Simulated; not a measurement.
# Gaps and forces of random alloy of the zinc-blende GaP-GaAs line, x = 0.375 (64 atoms) up the ladder of functionals, part 2 of 3

Wanted: a ladder of functionals for random alloy of the zinc-blende GaP-GaAs line, x = 0.375 (64 atoms) at one geometry.

Kohn-Sham DFT, PBE, PAW (set soft_2), plane waves.

The cell: 32 Ga, 20 P and 12 As. The host structure and its lattice constant were typed by rule, without a check against the phase diagram. Only the Γ point is sampled, in a cell whose shortest periodic width is 11 Å.

So far. Step 3 (Functional HSE06): Forces differ from the reference by 13 meV/Å r.m.s., 3.7 % of their size; the pressure by -2.0 GPa and the gap by +0.97 eV. It took 4.5 min and 23 cycles; the reference's time can't be set against it, since the two runs asked for unlike analyses.

## Step 4: Functional r2SCAN (500 eV)

The meta-GGA r2SCAN uses the kinetic energy density as well as the density and its gradient. Besides, the cutoff goes from 420 to 500 eV.

This step: Kohn-Sham DFT, r2SCAN, PAW (set soft_2), plane waves.

Contents of input.yaml:

```yaml
crystal:
  lattice:
    - [11.2, 0.0, 0.0]
    - [0.0, 11.2, 0.0]
    - [0.0, 0.0, 11.2]
  atoms:
    [... the 64 atom lines of step 2 ...]
kpoints:
  mp_grid: { grid: [1, 1, 1] }
hamiltonian:
  xc: r2scan
scf:
  occupations: { method: fixed }
output:
  forces: true
  stress: true
  populations: true
  dos:
    method: { smearing: { sigma: 0.08 } }
    de: 0.1
    projected: { site_lists: { As: [As], Ga: [Ga], P: [P] } }
  eigenvalues: true
```

Started as:

```sh
$ dft run input.yaml --threads 4 --pin off --max-ram 8192MiB --backend cpu --events-out ev --progress --plain --runs-dir out
```

Numbers of over 12 decimals in the logs are rounded to 6 here.

What it wrote:

```text
[...]
Crystal: 64 atoms, lattice volume = 1404.928 Å³
Basis set: ecut = 500 eV, 35585 PW (Γ), exchange–correlation on 360×360×360 points (64 copies of the dense FFT grid, shifted against one another)
Bands: 418, of which v1, the nominal top of the filled ones, is band 348 counted from 1 (347 counted from 0)
Symmetry: 1 space group operations
[...]
k-points: 1
[...]
SCF iter   1: F=—  HF=-194871.729957 eV  |F-HF|=—  |Δ(HF+E_count)|=         —  Δρ=9.29e-3  dr2=5.25e-1  dr2_τ=1.92e-1  ethr=1.77e-3  ⟨swp⟩=5.0  Hψ=1306  notcnv=0  defer=65
[...]
SCF iter   8: F=—  HF=-194872.076806 eV  |F-HF|=—  |Δ(HF+E_count)|=   7.58e-7  Δρ=4.33e-6  dr2=3.57e-7  dr2_τ=4.49e-9  ethr=3.08e-10  ⟨swp⟩=2.0  Hψ=701  notcnv=0  defer=68
SCF iter   9: F=-194872.076806 eV  HF=-194872.076806 eV  |F-HF|=5.62e-9  |Δ(HF+E_count)|=   1.99e-7  Δρ=1.45e-6  dr2=3.06e-8  dr2_τ=1.07e-9  ethr=1.44e-11  ⟨swp⟩=16.0  Hψ=2890  notcnv=0
SCF 1 converged in 9 iterations: F = -194872.076806 eV  dr2 = 3.06e-8
[...]
SCF converged after 9 iterations
Free energy (F): -194872.076806 eV
[...]
Internal energy: -194872.076806 eV  (E = F + TS)
E sigma→0 (E₀):  -194872.076806 eV
Fermi energy:    6.892580 eV
[...]
Σ components = -194872.076806   (vs F -194872.076806, Δ=0.00e0)
--- Forces (eV/Å), atoms counted from 1 ---
  atom   1  Ga    -0.16011271    -0.10766263     0.24153366
  atom   2  P      0.36798006    -0.17990691     0.39040343
  atom   3  Ga    -0.39346102     0.17420824    -1.00624311
  atom   4  As     0.04410936    -0.11792850     0.53003565
[...]
atom  64  P      0.05434489    -0.16176133    -0.01147976
  max |Σ_I F_I| component: 9.90e-6 eV/Å
--- Stress (GPa, compression-positive) ---
       -2.319893       0.132502      -0.035695
        0.132502      -2.300159       0.098822
       -0.035695       0.098822      -2.328646
  P = ⅓ Tr σ = -2.3162 GPa (-23.162 kbar)
--- Band table (eV) ---
[...]
--- Löwdin populations: 64 sites ---
  site symbol       q [e]
     0     Ga     12.8940
     1      P      5.0628
     2     Ga     12.8876
[...]
63      P      5.0638
  spilling = 0.002167 (of n_electrons = 696.000000)
```

The job ended after 36 s (4 threads of INTEL XEON PLATINUM 8581C at 2.10GHz (Emerald Rapids), shared host; peak memory 4.4 GiB).

Forces differ from the reference by 14 meV/Å r.m.s., 3.9 % of their size; the pressure by -2.5 GPa and the gap by +0.50 eV. It took 36 s and 9 cycles; the reference's time can't be set against it, since the two runs asked for unlike analyses.

## Step 5: Functional LDA

LDA has no gradient correction and tends to overbind.

This step: Kohn-Sham DFT, LDA, PAW (set soft_2), plane waves.

Changes to input.yaml since step 4:

```diff
@@ -10,3 +10,3 @@
 hamiltonian:
-  xc: r2scan
+  xc: lda
 scf:
```

What it wrote:

```text
[...]
Crystal: 64 atoms, lattice volume = 1404.928 Å³
Basis set: ecut = 420 eV, 27609 PW (Γ)
Bands: 418, of which v1, the nominal top of the filled ones, is band 348 counted from 1 (347 counted from 0)
Symmetry: 1 space group operations
[...]
k-points: 1
[...]
SCF iter   1: F=—  HF=-190442.387548 eV  |F-HF|=—  |Δ(HF+E_count)|=         —  Δρ=4.02e-3  dr2=1.88e-1  ethr=1.77e-3  ⟨swp⟩=5.0  Hψ=1306  notcnv=0  defer=65
[...]
SCF iter   7: F=—  HF=-190442.266067 eV  |F-HF|=—  |Δ(HF+E_count)|=   8.76e-7  Δρ=5.85e-6  dr2=8.21e-7  ethr=6.58e-10  ⟨swp⟩=2.0  Hψ=701  notcnv=0  defer=68
SCF iter   8: F=-190442.266067 eV  HF=-190442.266067 eV  |F-HF|=1.33e-8  |Δ(HF+E_count)|=   1.52e-8  Δρ=1.71e-6  dr2=5.45e-8  ethr=1.44e-11  ⟨swp⟩=15.0  Hψ=3203  notcnv=0
SCF 1 converged in 8 iterations: F = -190442.266067 eV  dr2 = 5.45e-8
[...]
SCF converged after 8 iterations
Free energy (F): -190442.266067 eV
[...]
Internal energy: -190442.266067 eV  (E = F + TS)
E sigma→0 (E₀):  -190442.266067 eV
Fermi energy:    6.842781 eV
[...]
Σ components = -190442.266067   (vs F -190442.266067, Δ=0.00e0)
--- Forces (eV/Å), atoms counted from 1 ---
  atom   1  Ga    -0.15005250    -0.09698221     0.22436005
  atom   2  P      0.34032206    -0.16751449     0.36147810
  atom   3  Ga    -0.37008775     0.16167201    -0.93990768
  atom   4  As     0.04514834    -0.10529666     0.48923524
[...]
atom  64  P      0.04343097    -0.14694688    -0.00901775
  max |Σ_I F_I| component: 2.96e-5 eV/Å
--- Stress (GPa, compression-positive) ---
       -4.679253       0.120984      -0.028437
        0.120984      -4.661666       0.087967
       -0.028437       0.087967      -4.688372
  P = ⅓ Tr σ = -4.6764 GPa (-46.764 kbar)
--- Band table (eV) ---
[...]
--- Löwdin populations: 64 sites ---
  site symbol       q [e]
     0     Ga     12.9601
     1      P      5.0004
     2     Ga     12.9509
[...]
63      P      5.0014
  spilling = 0.001948 (of n_electrons = 696.000000)
```

The job ended after 14 s (4 threads; peak memory 1.9 GiB).

Forces differ from the reference by 34 meV/Å r.m.s., 9.5 % of their size; the pressure by -4.9 GPa and the gap by -0.23 eV.

## Step 6: Functional PBE0

PBE0 mixes in a quarter of exact exchange at all ranges.

This step: Kohn-Sham DFT, PBE0, PAW (set soft_2), plane waves.

Changes to input.yaml since step 5:

```diff
@@ -10,3 +10,3 @@
 hamiltonian:
-  xc: lda
+  xc: pbe0
 scf:
```

What it wrote:

```text
[...]
Crystal: 64 atoms, lattice volume = 1404.928 Å³
Basis set: ecut = 420 eV, 27609 PW (Γ), exchange–correlation on 150×150×150 points (8 copies of the dense FFT grid, shifted against one another)
Bands: 418, of which v1, the nominal top of the filled ones, is band 348 counted from 1 (347 counted from 0)
Symmetry: 1 space group operations
[...]
k-points: 1
[...]
SCF iter   1: F=—  HF=-194462.720292 eV  |F-HF|=—  |Δ(HF+E_count)|=         —  Δρ=1.61e-3  dr2=2.28e-2  ethr=1.77e-3  ⟨swp⟩=9.0  Hψ=1780  notcnv=0
[...]
SCF iter   6: F=-194462.733780 eV  HF=-194462.733776 eV  |F-HF|=3.84e-6  |Δ(HF+E_count)|=   3.10e-6  Δρ=2.24e-5  dr2=4.60e-6  ethr=6.06e-10  ⟨swp⟩=5.0  Hψ=2442  notcnv=0
SCF 1 stopped early in 6 iterations: F = -194462.733780 eV  dr2 = 4.60e-6
[...]
Frozen-core exchange: fock
SCF iter   1: F=—  HF=-194509.714246 eV  |F-HF|=—  |Δ(HF+E_count)|=         —  Δρ=1.19e-2  dr2=7.82e-1  ethr=6.61e-9  ⟨swp⟩=10.0  Hψ=3302  notcnv=0
[...]
SCF iter   7: F=—  HF=-194509.646935 eV  |F-HF|=—  |Δ(HF+E_count)|=   1.81e-3  Δρ=5.55e-5  dr2=5.92e-4  ethr=6.61e-9  ⟨swp⟩=5.0  Hψ=1715  notcnv=0
SCF iter   8: F=-194509.646826 eV  HF=-194509.646838 eV  |F-HF|=1.22e-5  |Δ(HF+E_count)|=   9.71e-5  Δρ=1.32e-5  dr2=5.71e-5  ethr=6.61e-9  ⟨swp⟩=6.0  Hψ=1140  notcnv=0
SCF 2 stopped early in 8 iterations: F = -194509.646826 eV  dr2 = 5.71e-5
[...]
hybrid outer 1: dexx = +4.125e-1 eV, tail = 1.13e-3 eV
Frozen-core exchange: fock
SCF iter   1: F=—  HF=-194509.643127 eV  |F-HF|=—  |Δ(HF+E_count)|=         —  Δρ=5.52e-5  dr2=6.50e-5  ethr=8.08e-7  ⟨swp⟩=4.0  Hψ=1034  notcnv=0
[...]
SCF iter   8: F=—  HF=-194509.643177 eV  |F-HF|=—  |Δ(HF+E_count)|=   9.50e-8  Δρ=7.13e-7  dr2=1.39e-8  ethr=4.73e-12 (applied; sched 1.00e-12)  ⟨swp⟩=13.0  Hψ=1243  notcnv=0
SCF iter   9: F=-194509.643177 eV  HF=-194509.643177 eV  |F-HF|=2.91e-10  |Δ(HF+E_count)|=   3.43e-9  Δρ=1.29e-7  dr2=1.20e-9  ethr=3.65e-12 (applied; sched 1.00e-12)  ⟨swp⟩=3.0  Hψ=929  notcnv=0
SCF 3 converged in 9 iterations: F = -194509.643177 eV  dr2 = 1.20e-9
[...]
Frozen-core exchange: fock
SCF iter   1: F=—  HF=-194509.643175 eV  |F-HF|=—  |Δ(HF+E_count)|=         —  Δρ=1.66e-6  dr2=4.61e-8  ethr=4.20e-10  ⟨swp⟩=10.0  Hψ=1120  notcnv=0
[...]
SCF iter   2: F=-194509.643175 eV  HF=-194509.643175 eV  |F-HF|=1.14e-9  |Δ(HF+E_count)|=   4.89e-9  Δρ=3.10e-7  dr2=7.79e-9  ethr=9.80e-12 (applied; sched 4.59e-12)  ⟨swp⟩=4.0  Hψ=1372  notcnv=0
SCF 4 converged in 2 iterations: F = -194509.643175 eV  dr2 = 7.79e-9
[...]
Free energy (F): -194509.643175 eV
Frozen-core exchange: fock
[...]
Internal energy: -194509.643175 eV  (E = F + TS)
E sigma→0 (E₀):  -194509.643175 eV
Fermi energy:    6.308644 eV
[...]
Σ components = -194509.643175   (vs F -194509.643175, Δ=2.91e-11)
--- Forces (eV/Å), atoms counted from 1 ---
  atom   1  Ga    -0.16740451    -0.11419642     0.25092462
  atom   2  P      0.38639735    -0.18732427     0.40673638
  atom   3  Ga    -0.40698911     0.18217576    -1.04888093
  atom   4  As     0.04146128    -0.12057522     0.54920159
[...]
atom  64  P      0.05455591    -0.16348485    -0.01013291
  max |Σ_I F_I| component: 1.28e-4 eV/Å
--- Stress (GPa, compression-positive) ---
       -1.991919       0.141258      -0.042268
        0.141258      -1.968890       0.107735
       -0.042268       0.107735      -1.999571
  P = ⅓ Tr σ = -1.9868 GPa (-19.868 kbar)
--- Band table (eV) ---
[...]
--- Löwdin populations: 64 sites ---
  site symbol       q [e]
     0     Ga     12.8772
     1      P      5.0864
     2     Ga     12.8762
[...]
63      P      5.0874
  spilling = 0.002078 (of n_electrons = 696.000000)
```

Elapsed: 4.7 min, on 4 threads; peak memory 4.5 GiB; 18 min of CPU time.

Forces differ from the reference by 14 meV/Å r.m.s., 4.0 % of their size; the pressure by -2.2 GPa and the gap by +1.6 eV. It took 4.7 min and 25 cycles; the reference's time can't be set against it, since the two runs asked for unlike analyses.

## Step 7: Functional PBEsol

PBEsol restores the gradient expansion of exchange for slowly varying densities and usually gives shorter bonds in solids than PBE.

This step: Kohn-Sham DFT, PBEsol, PAW (set soft_2), plane waves.

Changes to input.yaml since step 6:

```diff
@@ -10,3 +10,3 @@
 hamiltonian:
-  xc: pbe0
+  xc: pbesol
 scf:
```

What it wrote:

```text
[...]
Crystal: 64 atoms, lattice volume = 1404.928 Å³
Basis set: ecut = 420 eV, 27609 PW (Γ), exchange–correlation on 150×150×150 points (8 copies of the dense FFT grid, shifted against one another)
Bands: 418, of which v1, the nominal top of the filled ones, is band 348 counted from 1 (347 counted from 0)
Symmetry: 1 space group operations
[...]
k-points: 1
[...]
SCF iter   1: F=—  HF=-192356.012155 eV  |F-HF|=—  |Δ(HF+E_count)|=         —  Δρ=1.83e-3  dr2=8.38e-2  ethr=1.77e-3  ⟨swp⟩=5.0  Hψ=1306  notcnv=0  defer=65
[...]
SCF iter   7: F=—  HF=-192355.926283 eV  |F-HF|=—  |Δ(HF+E_count)|=   5.35e-6  Δρ=5.12e-6  dr2=4.89e-7  ethr=3.99e-10  ⟨swp⟩=3.0  Hψ=763  notcnv=0  defer=68
SCF iter   8: F=-192355.926283 eV  HF=-192355.926283 eV  |F-HF|=3.82e-8  |Δ(HF+E_count)|=   2.79e-7  Δρ=1.37e-6  dr2=2.51e-8  ethr=1.44e-11  ⟨swp⟩=19.0  Hψ=3311  notcnv=0
SCF 1 converged in 8 iterations: F = -192355.926283 eV  dr2 = 2.51e-8
[...]
SCF converged after 8 iterations
Free energy (F): -192355.926283 eV
[...]
Internal energy: -192355.926283 eV  (E = F + TS)
E sigma→0 (E₀):  -192355.926283 eV
Fermi energy:    7.004931 eV
[...]
Σ components = -192355.926283   (vs F -192355.926283, Δ=0.00e0)
--- Forces (eV/Å), atoms counted from 1 ---
  atom   1  Ga    -0.14892857    -0.11122229     0.23753116
  atom   2  P      0.35288727    -0.17108534     0.36779591
  atom   3  Ga    -0.37542502     0.16446627    -0.98445371
  atom   4  As     0.03937643    -0.10568807     0.49967765
[...]
atom  64  P      0.04125031    -0.14370576    -0.00605249
  max |Σ_I F_I| component: 1.05e-5 eV/Å
--- Stress (GPa, compression-positive) ---
       -2.649210       0.132297      -0.037966
        0.132297      -2.630450       0.100400
       -0.037966       0.100400      -2.658550
  P = ⅓ Tr σ = -2.6461 GPa (-26.461 kbar)
--- Band table (eV) ---
[...]
--- Löwdin populations: 64 sites ---
  site symbol       q [e]
     0     Ga     12.9439
     1      P      5.0194
     2     Ga     12.9378
[...]
63      P      5.0203
  spilling = 0.001944 (of n_electrons = 696.000000)
```

The job ended after 14 s (4 threads; peak memory 2 GiB).

Forces differ from the reference by 18 meV/Å r.m.s., 5.1 % of their size; the pressure by -2.9 GPa and the gap by -0.080 eV.

## Step 8: Functional B3LYP

B3LYP mixes in a fifth of exact exchange at all ranges, with LYP correlation.

This step: Kohn-Sham DFT, B3LYP, PAW (set soft_2), plane waves.

Changes to input.yaml since step 7:

```diff
@@ -10,3 +10,3 @@
 hamiltonian:
-  xc: pbesol
+  xc: b3lyp
 scf:
```

What it wrote:

```text
[...]
Crystal: 64 atoms, lattice volume = 1404.928 Å³
Basis set: ecut = 420 eV, 27609 PW (Γ), exchange–correlation on 150×150×150 points (8 copies of the dense FFT grid, shifted against one another)
Bands: 418, of which v1, the nominal top of the filled ones, is band 348 counted from 1 (347 counted from 0)
Symmetry: 1 space group operations
[...]
k-points: 1
[...]
SCF iter   1: F=—  HF=-194883.588550 eV  |F-HF|=—  |Δ(HF+E_count)|=         —  Δρ=5.40e-3  dr2=5.95e-1  ethr=1.77e-3  ⟨swp⟩=12.0  Hψ=2010  notcnv=0
[...]
SCF iter   6: F=—  HF=-194883.358731 eV  |F-HF|=—  |Δ(HF+E_count)|=   1.05e-4  Δρ=9.16e-5  dr2=7.90e-5  ethr=1.30e-7  ⟨swp⟩=4.0  Hψ=1023  notcnv=0
SCF iter   7: F=-194883.358779 eV  HF=-194883.358762 eV  |F-HF|=1.69e-5  |Δ(HF+E_count)|=   3.10e-5  Δρ=5.25e-5  dr2=1.50e-5  ethr=1.13e-8  ⟨swp⟩=4.0  Hψ=1100  notcnv=0
SCF 1 stopped early in 7 iterations: F = -194883.358779 eV  dr2 = 1.50e-5
[...]
Frozen-core exchange: fock
SCF iter   1: F=—  HF=-194947.387556 eV  |F-HF|=—  |Δ(HF+E_count)|=         —  Δρ=9.84e-3  dr2=5.28e-1  ethr=2.15e-8  ⟨swp⟩=10.0  Hψ=3125  notcnv=0
[...]
SCF iter   7: F=—  HF=-194947.311908 eV  |F-HF|=—  |Δ(HF+E_count)|=   5.21e-3  Δρ=1.81e-4  dr2=2.48e-4  ethr=2.15e-8  ⟨swp⟩=5.0  Hψ=1638  notcnv=0
SCF iter   8: F=-194947.311771 eV  HF=-194947.311779 eV  |F-HF|=8.38e-6  |Δ(HF+E_count)|=   1.29e-4  Δρ=2.93e-5  dr2=1.77e-5  ethr=2.15e-8  ⟨swp⟩=4.0  Hψ=1362  notcnv=0
SCF 2 stopped early in 8 iterations: F = -194947.311771 eV  dr2 = 1.77e-5
[...]
hybrid outer 1: dexx = +2.237e-1 eV, tail = 5.10e-4 eV
Frozen-core exchange: fock
SCF iter   1: F=—  HF=-194947.310149 eV  |F-HF|=—  |Δ(HF+E_count)|=         —  Δρ=4.62e-5  dr2=4.94e-5  ethr=3.67e-7  ⟨swp⟩=4.0  Hψ=1032  notcnv=0
[...]
SCF iter   7: F=—  HF=-194947.310162 eV  |F-HF|=—  |Δ(HF+E_count)|=   4.54e-8  Δρ=6.88e-7  dr2=2.06e-8  ethr=3.08e-11  ⟨swp⟩=4.0  Hψ=986  notcnv=0  defer=12
SCF iter   8: F=-194947.310162 eV  HF=-194947.310162 eV  |F-HF|=4.37e-10  |Δ(HF+E_count)|=   3.00e-9  Δρ=2.67e-7  dr2=4.90e-9  ethr=4.18e-12 (applied; sched 2.43e-12)  ⟨swp⟩=7.0  Hψ=1022  notcnv=0
SCF 3 converged in 8 iterations: F = -194947.310162 eV  dr2 = 4.90e-9
[...]
Frozen-core exchange: fock
SCF iter   1: F=—  HF=-194947.310161 eV  |F-HF|=—  |Δ(HF+E_count)|=         —  Δρ=9.85e-7  dr2=1.66e-8  ethr=1.27e-10  ⟨swp⟩=10.0  Hψ=1119  notcnv=0
[...]
SCF iter   2: F=-194947.310161 eV  HF=-194947.310161 eV  |F-HF|=6.11e-10  |Δ(HF+E_count)|=   2.44e-9  Δρ=2.64e-7  dr2=2.44e-9  ethr=3.64e-12 (applied; sched 1.91e-12)  ⟨swp⟩=4.0  Hψ=1112  notcnv=0
SCF 4 converged in 2 iterations: F = -194947.310161 eV  dr2 = 2.44e-9
[...]
Free energy (F): -194947.310161 eV
Frozen-core exchange: fock
[...]
Internal energy: -194947.310161 eV  (E = F + TS)
E sigma→0 (E₀):  -194947.310161 eV
Fermi energy:    6.669084 eV
[...]
Σ components = -194947.310161   (vs F -194947.310161, Δ=0.00e0)
--- Forces (eV/Å), atoms counted from 1 ---
  atom   1  Ga    -0.16776535    -0.11480672     0.25213436
  atom   2  P      0.38529537    -0.18817078     0.40891991
  atom   3  Ga    -0.40841959     0.18098860    -1.05403917
  atom   4  As     0.04311893    -0.12237377     0.55368589
[...]
atom  64  P      0.05828238    -0.17118380    -0.01279666
  max |Σ_I F_I| component: 8.23e-5 eV/Å
--- Stress (GPa, compression-positive) ---
        1.105342       0.141008      -0.040442
        0.141008       1.126305       0.106049
       -0.040442       0.106049       1.096303
  P = ⅓ Tr σ = 1.1093 GPa (11.093 kbar)
--- Band table (eV) ---
[...]
--- Löwdin populations: 64 sites ---
  site symbol       q [e]
     0     Ga     12.8801
     1      P      5.0796
     2     Ga     12.8771
[...]
63      P      5.0805
  spilling = 0.002189 (of n_electrons = 696.000000)
```

The job ended after 4.4 min (4 threads; peak memory 4.5 GiB).

Forces differ from the reference by 15 meV/Å r.m.s., 4.4 % of their size; the pressure by +0.88 GPa and the gap by +1.2 eV. It took 4.4 min and 25 cycles; the reference's time can't be set against it, since the two runs asked for unlike analyses.

## Step 9: The ladder side by side

Each row is set against the plane-wave reference (Kohn-Sham DFT, PBE, PAW (set soft_2), plane waves; r.m.s. force component 0.354 eV/Å). Times are for 4 threads of INTEL XEON PLATINUM 8581C at 2.10GHz (Emerald Rapids), shared host. The reference's time includes grids, which some other runs skip.

| run | Δ force, r.m.s. (meV/Å) | share of r.m.s. force (%) | Δ pressure (GPa) | Δ gap (eV) | cycles | time | host memory (GiB) |
| --- | --- | --- | --- | --- | --- | --- | --- |
| reference | - | - | - | - | 8 | 15 s | 2.0 |
| functional HSE06 | 13.1 | 3.71 | -1.97 | 0.969 | 23 | 4.5 min | 4.5 |
| functional r2SCAN (500 eV) | 13.8 | 3.89 | -2.55 | 0.503 | 9 | 36 s | 4.4 |
| functional LDA | 33.7 | 9.52 | -4.91 | -0.23 | 8 | 14 s | 1.9 |
| functional PBE0 | 14.1 | 3.98 | -2.22 | 1.64 | 25 | 4.7 min | 4.5 |
| functional PBEsol | 18.1 | 5.12 | -2.88 | -0.0796 | 8 | 14 s | 2.0 |
| functional B3LYP | 15.4 | 4.36 | 0.880 | 1.16 | 25 | 4.4 min | 4.5 |

[end of part 2 of 3]

[Logs are printed without paths, hosts, clocks, repeated set-up lines and the standing remarks that a program may print on its own settings, such as how far it seeks lower states.]

[Hosts, paths, dates, database ids (printed as entryN), source tags and the programs' standing remarks are cut or masked in the printed files.]
